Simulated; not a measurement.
# HfC/BP/TaC: conductance against the thickness of the layer

Aim: the conductance of HfC/BP/TaC junctions as the barrier thickens. The lower electrode is HfC rock salt(111), the upper one TaC rock salt(111); the barrier is BP zinc blende(111) (whole bilayers). In the first transport cell, after relaxation, the nearest pair of electrode and barrier is C–P at 2.42 Å, at a slant, at the lower face and C–B at 2.90 Å, at a slant, too long for a bond, at the upper one. A gap without bonds adds to the barrier. All share a net of side 3.217 Å, which strains the lower electrode by -2.2 %, the upper one by +1.6 % and the barrier by +0.0 %, against typed lattice constants near PBE's. The first steps treat the bulk electrodes alone.

Program: an electronic-structure code. Level of theory: PBE DFT, plane waves, PAW files, in the first sound run; inputs show where later runs differ. Results are calculated unless marked as measured.

This is a report of a sequence of runs, with most program output left out.

The structure was built from a prototype and need not be the compound's stable phase.

## (1) The structure

Symmetry: R-3m, No. 166, trigonal system. Conventional cell: a = 3.217 Å, b = 3.217 Å, c = 8.176 Å, α = 90.00°, β = 90.00°, γ = 120.00°. Hf has 6 C at 2.30 Å nearest. C has 6 Hf at 2.30 Å nearest. Farther neighbours are not listed.

As a file:

```cif
data_structure
_symmetry_space_group_name_H-M 'R-3m:H'
_symmetry_Int_Tables_number 166
_cell_length_a 3.2170
_cell_length_b 3.2170
_cell_length_c 8.1759
_cell_angle_alpha 90.000
_cell_angle_beta 90.000
_cell_angle_gamma 120.000
_cell_volume 73.28
loop_
_atom_site_label
_atom_site_type_symbol
_atom_site_symmetry_multiplicity
_atom_site_Wyckoff_symbol
_atom_site_fract_x
_atom_site_fract_y
_atom_site_fract_z
_atom_site_occupancy
Hf1 Hf 3 a 0.00000 0.00000 0.00000 1
C1 C 3 b 0.33333 0.66667 0.16667 1
```

## (2) Layer spacing of the electrode, electrode HfC rock salt(111)

The electrode is held to the junction's net and relaxed along the normal; its spacing is used for the ideal lead layers.

File input.yaml:

```yaml
crystal:
  lattice:
    - [3.217, 0.0, 0.0]
    - [-1.6085, 2.786003724, 0.0]
    - [0.0, 0.0, 8.1758556821]
  atoms:
    - { symbol: Hf, position: [0.0, 0.0, 0.0] }
    - { symbol: C, position: [0.3333333333, 0.6666666667, 0.1666666667] }
    - { symbol: Hf, position: [0.6666666667, 0.3333333333, 0.3333333333] }
    - { symbol: C, position: [0.0, 0.0, 0.5] }
    - { symbol: Hf, position: [0.3333333333, 0.6666666667, 0.6666666667] }
    - { symbol: C, position: [0.6666666667, 0.3333333333, 0.8333333333] }
kpoints:
  mp_grid: { grid: [12, 12, 4] }
scf:
  occupations: { method: fermi_dirac, width: 0.1 }
  max_iter: 150
hamiltonian:
  xc: pbe
relax:
  f_tol: 0.01
  max_steps: 40
  cell: { fix: [a, b, angles] }
```

The run is started by

```bash
> dft run input.yaml --threads 4 --pin off --max-ram 10240MiB --backend cpu --events-out ev --progress --plain --runs-dir out
```

Run time: 8 s. Hardware: 4 threads of Intel Xeon 6975P-C (Granite Rapids), shared host; peak memory 0.61 GiB.

The steps of the relaxation:

```tsv
step	energy less that of the first step (eV)	largest force component (eV/Å)	pressure (GPa)	volume (Å³)
1	0.0000	0.0000	7.34	73.28
2	0.0005	0.0000	9.53	72.68
3	-0.0017	0.0000	8.22	73.03
4*	-0.0013	0.0000	8.22	73.03
```

Relaxation steps marked * repeat the geometry before them on a plane-wave basis chosen anew for their cell, so energy and pressure can jump there. Relaxation step 2 was tried and not accepted.

Forces are held to the 36 operations that the run works with; a distortion that breaks them can't arise in this run.

```tsv
conventional cell, symmetrised	before	after	change
a (Å)	3.217	3.217	+0.0 %
b (Å)	3.217	3.217	+0.0 %
c (Å)	8.176	8.149	-0.3 %
volume (Å³/atom)	12.21	12.17	-0.3 %
```

The relaxed structure:

```xyz
6
Lattice="3.2170 0.0000 0.0000 -1.6085 2.7860 0.0000 0.0000 0.0000 8.1489" Properties=species:S:1:pos:R:3 pbc="T T T"
Hf    0.0000    0.0000    0.0000
C     0.0000    1.8573    1.3581
Hf    1.6085    0.9287    2.7163
C     0.0000    0.0000    4.0744
Hf    0.0000    1.8573    5.4326
C     1.6085    0.9287    6.7907
```

This step gave:

```yaml
free_energy: -47922.3170 eV
fermi_energy: 20.85 eV
pressure: 8.216 GPa
```

## (3) Layer spacing of the electrode, electrode TaC rock salt(111)

System of this step: TaC. It takes space group R-3m (No. 166, trigonal). Conventional cell: a = 3.217 Å, b = 3.217 Å, c = 7.675 Å, α = 90.00°, β = 90.00°, γ = 120.00°. Nearest to Ta lie 6 C at 2.26 Å. Nearest to C lie 6 Ta at 2.26 Å. Farther neighbours are not listed.

input.yaml, the sections that differ from step 2:

```yaml
crystal:
  lattice:
    - [3.217, 0.0, 0.0]
    - [-1.6085, 2.786003724, 0.0]
    - [0.0, 0.0, 7.6752929987]
  atoms:
    - { symbol: Ta, position: [0.0, 0.0, 0.0] }
    - { symbol: C, position: [0.3333333333, 0.6666666667, 0.1666666667] }
    - { symbol: Ta, position: [0.6666666667, 0.3333333333, 0.3333333333] }
    - { symbol: C, position: [0.0, 0.0, 0.5] }
    - { symbol: Ta, position: [0.3333333333, 0.6666666667, 0.6666666667] }
    - { symbol: C, position: [0.6666666667, 0.3333333333, 0.8333333333] }
# kpoints, scf, hamiltonian, relax: as in step 2
```

Wall time 3.4 s (4 threads); peak memory 0.53 GiB; 12 s of CPU time.

Step by step:

```tsv
step	energy less that of the first step (eV)	largest force component (eV/Å)	pressure (GPa)	volume (Å³)
1	0.0000	0.0000	-6.97	68.79
2	-0.0003	0.0000	-5.88	68.54
3	-0.0005	0.0000	-6.49	68.68
4*	-0.0003	0.0000	-6.50	68.68
```

Relaxation steps marked * repeat the geometry before them on a plane-wave basis chosen anew for their cell, so energy and pressure can jump there. Relaxation step 2 was tried and not accepted.

The run keeps the 36 symmetry operations that it works with, so distortions that break them were not tested.

```tsv
conventional cell, symmetrised	before	after	change
a (Å)	3.217	3.217	+0.0 %
b (Å)	3.217	3.217	+0.0 %
c (Å)	7.675	7.663	-0.2 %
volume (Å³/atom)	11.47	11.45	-0.2 %
```

Final coordinates:

```xyz
6
Lattice="3.2170 0.0000 0.0000 -1.6085 2.7860 0.0000 0.0000 0.0000 7.6632" Properties=species:S:1:pos:R:3 pbc="T T T"
Ta    0.0000    0.0000    0.0000
C     0.0000    1.8573    1.2772
Ta    1.6085    0.9287    2.5544
C     0.0000    0.0000    3.8316
Ta    0.0000    1.8573    5.1088
C     1.6085    0.9287    6.3860
```

This step gave:

```yaml
free_energy: -30553.1253 eV
fermi_energy: 19.28 eV
pressure: -6.495 GPa
```

The cell shrank by 0.2 % in volume.

## (4) Relaxing the interfaces

System of this step: HfC/BP/TaC. The cell holds 14 atoms: 2 Hf, 4 C, 3 P, 3 B and 2 Ta. Cell: a = 3.217 Å, b = 3.217 Å, c = 32.037 Å, α = 90.0°, β = 90.0°, γ = 120.0°. Vacuum lies along c.

Tunnelling depends exponentially on distance, so the interfaces are relaxed first. A short slab in vacuum serves: only the barrier and the layers next to it are taken over, and later cells can add or drop layers in the barrier's middle. The dipole correction removes the field that unlike faces would set up across the vacuum.

File input.yaml:

```yaml
crystal:
  lattice:
    - [3.217, 0.0, 0.0]
    - [-1.6085, 2.786003724, 0.0]
    - [0.0, 0.0, 32.0366296239]
  atoms:
    - { symbol: Hf, position: [0.33333333, 0.66666667, 0.2497141583] }
    - { symbol: C, position: [0.66666667, 0.33333333, 0.2922480524] }
    - { symbol: Hf, position: [0.0, 0.0, 0.3347819466] }
    - { symbol: C, position: [0.33333333, 0.66666667, 0.3773158407] }
    - { symbol: P, position: [0.66666667, 0.33333333, 0.4116515375] }
    - { symbol: B, position: [0.0, 0.0, 0.432152568] }
    - { symbol: P, position: [0.0, 0.0, 0.4936556594] }
    - { symbol: B, position: [0.33333333, 0.66666667, 0.5141566899] }
    - { symbol: P, position: [0.33333333, 0.66666667, 0.5756597813] }
    - { symbol: B, position: [0.66666667, 0.33333333, 0.5961608118] }
    - { symbol: C, position: [0.0, 0.0, 0.6304965086] }
    - { symbol: Ta, position: [0.33333333, 0.66666667, 0.6704262863] }
    - { symbol: C, position: [0.66666667, 0.33333333, 0.710356064] }
    - { symbol: Ta, position: [0.0, 0.0, 0.7502858417] }
kpoints:
  mp_grid: { grid: [8, 8, 1] }
scf:
  occupations: { method: fermi_dirac, width: 0.1 }
  max_iter: 150
hamiltonian:
  xc: pbe
efield:
  axis: 3
  dipole_correction: true
relax:
  f_tol: 0.04
  max_steps: 60
output:
  forces: true
```

Elapsed: 41 s, on 4 threads; peak memory 0.93 GiB; 2.5 min of CPU time.

Step by step:

```tsv
step	energy less that of the first step (eV)	largest force component (eV/Å)
1	0.0000	2.6215
2	-0.8364	2.0679
3	-1.3301	1.5821
4	-1.7390	0.8030
5	-1.9243	0.6510
6	-1.9989	0.2282
7	-2.0040	0.0581
8	-2.0044	0.0456
9	-2.0051	0.0717
10	-2.0116	0.3786
11	-1.9920	0.7336
12	-2.0230	0.4599
13	-2.0043	0.6125
14	-2.0416	0.0962
15	-2.0431	0.1604
16	-2.0456	0.0162
17	-2.0456	0.0162
```

Relaxation steps 11, 13 were tried and not accepted.

The run keeps the 6 symmetry operations that it works with, so distortions that break them were not tested.

The atoms that moved most (Å):

```tsv
atom	dx	dy	dz	length
C11	0.000	0.000	0.885	0.885
C13	0.000	0.000	0.828	0.828
C4	0.000	0.000	-0.641	0.641
C2	0.000	0.000	-0.617	0.617
Ta12	0.000	0.000	0.581	0.581
Ta14	0.000	0.000	0.576	0.576
Hf3	0.000	0.000	-0.409	0.409
Hf1	0.000	0.000	-0.386	0.386
```

Numbers from this step:

```yaml
free_energy: -55042.6495 eV
fermi_energy: 6.970 eV
```

The largest force component on a free atom ends at 0.016 eV/Å. At one or more of this run's solves the program warned of density in the dipole ramp over its bound, where dipole, forces and levels can be off.

## (5) Transmission over a wide range of energy

This step: PBE DFT, plane waves, PAW files; ballistic transmission by layer matching between semi-infinite leads.

System of this step: HfC/BP/TaC. The cell holds 36 atoms: 16 C, 7 Hf, 3 P, 3 B and 7 Ta. Its edges and angles: a = 3.217 Å, b = 3.217 Å, c = 60.002 Å, α = 90.0°, β = 90.0°, γ = 120.0°. Regions: left electrode, 15 atoms (8 C and 7 Hf); barrier, 6 atoms (3 P and 3 B); right electrode, 15 atoms (8 C and 7 Ta). Vacuum lies along c.

The relaxed core is set between ideal electrode layers (this cell holds 6 atomic planes between the electrodes; where that differs from the relaxed slab, whole periods were copied in or cut out without a new relaxation), which the solver continues as semi-infinite leads. A wide energy window on a coarse mesh (12×12) shows where the Fermi level lies against the barrier's bands; the projected density of states shows how far the metals' states reach in.

File input.yaml:

```yaml
crystal:
  lattice:
    - [3.217, 0.0, 0.0]
    - [-1.6085, 2.786003724, 0.0]
    - [0.0, 0.0, 60.0024407756]
  atoms:
    - { symbol: C, position: [0.66666667, 0.33333333, 0.1166619209] }
    - { symbol: Hf, position: [0.0, 0.0, 0.1392967489] }
    - { symbol: C, position: [0.33333333, 0.66666667, 0.1619315769] }
    - { symbol: Hf, position: [0.66666667, 0.33333333, 0.1845664049] }
    - { symbol: C, position: [0.0, 0.0, 0.2072012329] }
    - { symbol: Hf, position: [0.33333333, 0.66666667, 0.2298360609] }
    - { symbol: C, position: [0.66666667, 0.33333333, 0.2524708889] }
    - { symbol: Hf, position: [0.0, 0.0, 0.2751057169] }
[... 24 atom lines left out ...]
    - { symbol: Ta, position: [0.66666667, 0.33333333, 0.8194805924] }
    - { symbol: C, position: [0.0, 0.0, 0.8407664213] }
    - { symbol: Ta, position: [0.33333333, 0.66666667, 0.8620522502] }
    - { symbol: C, position: [0.66666667, 0.33333333, 0.8833380791] }
kpoints:
  mp_grid: { grid: [12, 12, 1] }
scf:
  occupations: { method: fermi_dirac, width: 0.1 }
  max_iter: 150
hamiltonian:
  xc: pbe
output:
  transmission:
    kmesh: [12, 12]
    e_range: [-2.5, 2.5]
    de: 0.1
    leads: [[6, 8], [28, 30]]
  dos: { projected: true, e_range: [-6, 5], de: 0.05 }
  write_potential: true
  write_density: true
  volumetric_format: npy
  elf: true
```

Run time: 1.9 min. Hardware: 4 threads; peak memory 4.1 GiB.

Numbers from this step:

```
free energy                                         : -186332.7503 eV
Fermi energy                                        : 12.18 eV
level to which the leads are filled                 : 0 eV from the Fermi level
transmission at the Fermi level (a spin, zone mean) : 0.03066
channels of the lower lead                          : 0.3125
channels of the upper lead                          : 1.292
potential step in the lower lead                    : 52.6 meV
potential step in the upper lead                    : 86.8 meV
```

One spin. Table of transmission, zone mean by energy, zero at the Fermi level:

```tsv
energy (eV)	transmission, zone mean
-2.50	0.148
-2.30	0.0699
-2.00	0.124
-1.80	0.167
-1.50	0.155
-1.30	0.209
-1.10	0.159
-0.80	0.0608
-0.60	0.0214
-0.40	0.0210
-0.10	0.0288
0.00	0.0307
0.10	0.0317
0.20	0.104
0.40	0.0840
0.60	0.0952
0.80	0.190
1.00	0.236
1.10	0.233
1.30	0.179
1.40	0.201
1.50	0.156
1.80	0.138
2.00	0.107
2.30	0.0433
2.50	0.0463
```

One spin. Open channels, zone mean against energy, zero at the Fermi level:

```tsv
energy (eV)	lower lead	upper lead
-2.50	1.77	0.625
-2.30	1.94	0.417
-2.20	1.94	0.333
-2.00	1.60	0.333
-1.80	1.42	0.521
-1.60	1.42	0.583
-1.50	1.42	0.583
-1.30	1.12	0.861
-1.10	0.958	0.986
-0.90	0.833	1.01
-0.80	0.833	0.965
-0.60	0.625	1.17
-0.40	0.5	1.24
-0.30	0.417	1.25
-0.10	0.396	1.25
0.00	0.312	1.29
0.10	0.25	1.38
0.30	0.5	1.46
0.40	0.5	1.33
0.60	0.458	1.58
0.80	0.667	1.68
0.90	0.667	1.76
1.10	0.792	1.93
1.30	0.944	1.85
1.50	0.903	1.68
1.60	0.917	1.85
1.80	1.12	2.10
2.00	1.21	2.39
2.20	1.25	2.51
2.30	1.29	2.39
2.50	1.25	2.39
```

Transmission over k1 and k2. At 0.0000 eV from the Fermi level.

Ten even steps from '0' (0.000) to '9' (0.530):
```
020000200000
005000500000
000100100000
000000000000
000002200000
025102920152
000000220000
000000000000
000000100100
000000500050
000000200002
000000000000
```
Columns: k1 (b1) from -0.5 to 0.417; rows upwards: k2 (b2) from -0.5 to 0.417.

Open channels of the lower lead over k1 and k2. At 0.0000 eV from the Fermi level.

Values, 12 rows by 12 columns:
```
0.00 1.00 0.00 0.00 0.00 0.00 1.00 0.00 0.00 0.00 0.00 0.00
0.00 0.00 1.00 0.00 0.00 0.00 1.00 0.00 0.00 0.00 0.00 0.00
0.00 0.00 0.00 1.00 0.00 0.00 1.00 0.00 0.00 0.00 0.00 0.00
0.00 0.00 0.00 0.00 0.00 0.00 0.00 0.00 0.00 0.00 0.00 0.00
0.00 0.00 0.00 0.00 0.00 3.00 3.00 0.00 0.00 0.00 0.00 0.00
2.00 1.00 1.00 1.00 0.00 3.00 3.00 3.00 0.00 1.00 1.00 1.00
0.00 0.00 0.00 0.00 0.00 0.00 3.00 3.00 0.00 0.00 0.00 0.00
0.00 0.00 0.00 0.00 0.00 0.00 0.00 0.00 0.00 0.00 0.00 0.00
0.00 0.00 0.00 0.00 0.00 0.00 1.00 0.00 0.00 1.00 0.00 0.00
0.00 0.00 0.00 0.00 0.00 0.00 1.00 0.00 0.00 0.00 1.00 0.00
0.00 0.00 0.00 0.00 0.00 0.00 1.00 0.00 0.00 0.00 0.00 1.00
2.00 0.00 0.00 0.00 0.00 0.00 2.00 0.00 0.00 0.00 0.00 0.00
```
Columns: k1 (b1) from -0.5 to 0.417; rows upwards: k2 (b2) from -0.5 to 0.417.

Open channels of the upper lead over k1 and k2. At 0.0000 eV from the Fermi level.

Ten even steps from '0' (0.00) to '9' (3.00):
```
333663333333
333636333303
666333366633
363363633633
336336633633
333366966333
333633663363
333633636336
633666333366
330333363633
333333336633
333633333633
```
Columns: k1 (b1) from -0.5 to 0.417; rows upwards: k2 (b2) from -0.5 to 0.417.

Projected DOS an atom over height of the atomic layer and energy from the Fermi level. Layers: C Hf C Hf C Hf C Hf C Hf C Hf C Hf C P B P B P B C Ta C Ta C Ta C Ta C Ta C Ta C Ta C; projections on atoms miss part of the total, and the computed bands can run out at the top of the range; a column is the mean of 3 neighbouring layers, the last of those left over.

Ten even steps from '_' (0.04 states/eV) to '@' (1.82 states/eV), each cell a mean:
```
__......______..________
....__....__..++::..--**
..::..::..__..--++==++--
..::..::..__..::**--**::
..........____::++--++::
__........____::==::==::
__..........__..--::--..
__..____........::..--..
..__________....::..::..
++______..__..__........
::______==..__........--
--__..__--..__--......==
::..........__++......::
--::--::....__________..
==++**++--....________..
==%%%%%%++..........__::
::::::::::::::::........
..........::::--::::::--
..::::::::::--++**==++==
..::......::::::%%@@%%::
________..::::..::::::..
__________......::..::..
```
Columns: height of the atomic layer (Å) from 8.36 to 51.7 (not evenly spaced); rows upwards: energy from the Fermi level (eV) from -6 to 5.

Electrostatic potential energy in the ca plane at fractional y = 0.000, with atoms of Hf and C and B and P and Ta within 0.2 Å of it. With pseudopotentials it is smooth inside the atoms' cores, unlike the true potential.

Ten even steps from '0' (-48 eV) to '9' (16 eV), each cell a mean:
```
96115999999743335899983137720038999999999830
98778988999864457999998779874579999999999987
88999877899988789999988999998889999888999999
78998767889999999999888999999999998878899999
78998777899998899999888999999999999888999999
89999888899976678999998899987789999989999999
98547999999853346899986458851258999999999964
95004899999733435899972017710027999999999820
```
Columns run along c (16.0 Å, from fractional 0.33 to 0.60 of the cell; values clipped at the 3rd and 97th percentile), rows up along a (3.2 Å). Atoms in or near the plane, at fractional coordinates: C at (0.34, 0.00), Hf at (0.41, 0.00), B at (0.47, 0.00), P at (0.50, 0.00), C at (0.59, 0.00).

Valence density in the ca plane at fractional y = 0.000, with atoms of Hf and C and B and P and Ta within 0.2 Å of it. It is the smooth field of the valence electrons, not physical close to the nuclei.

Ten steps, logarithmic in the rise over the least value, from '0' (0 e/Å³) to '9' (30 e/Å³), each cell a mean:
```
00000000000000000000258974100011234321100013
00000000000000000001135642111111223221111112
00000000000000000011111211111121111111211111
00000000000000000011111111122222111112322221
00000000000000000011111111111222111112221111
00000000000000000001123331111111122211111111
00000000000000000000147763110011233321100112
00000000000000000000269985100011234331100014
```
Columns run along c (16.0 Å, from fractional 0.00 to 0.27 of the cell), rows up along a (3.2 Å). Atoms in or near the plane, at fractional coordinates: Hf at (0.14, 0.00), C at (0.21, 0.00).

ELF in the ca plane at fractional y = 0.000, with atoms of Hf and C and B and P and Ta within 0.2 Å of it. It is the smooth field of the valence electrons, not physical close to the nuclei.

Ten even steps from '0' (0.02) to '9' (0.95), each cell a mean:
```
12477447742121278884000254138971156300000002
11147886311133136641221368756776886311244211
11113552111256421124553468742246875323688731
22211211122257742257765566520013554335899961
12211331122257631136664567631124664335799851
11125774211245223322332478754457886312466521
11367777521121158862110266447873576300111102
22577127742110278884000242028970025200000003
```
Columns run along c (16.0 Å, from fractional 0.31 to 0.58 of the cell), rows up along a (3.2 Å). Atoms in or near the plane, at fractional coordinates: C at (0.34, 0.00), Hf at (0.41, 0.00), B at (0.47, 0.00), P at (0.50, 0.00).

At the Fermi level the transmission is 0.031, as a zone mean for one spin on this coarse mesh. At the Fermi level the layers of this cell's barrier hold from 0.019 to 0.29 states an eV and atom. In the worse lead the potential repeats within 87 meV, which the program flags as too much for a lead, so G carries that doubt.

(Part 1 of 3 ends here.)

[Logs are printed without paths, hosts, clocks, repeated set-up lines and the standing remarks that a program may print on its own settings, such as how far it seeks lower states.]

[Hosts, paths, dates, database ids (printed as entryN), source tags and the programs' standing remarks are cut or masked in the printed files.]
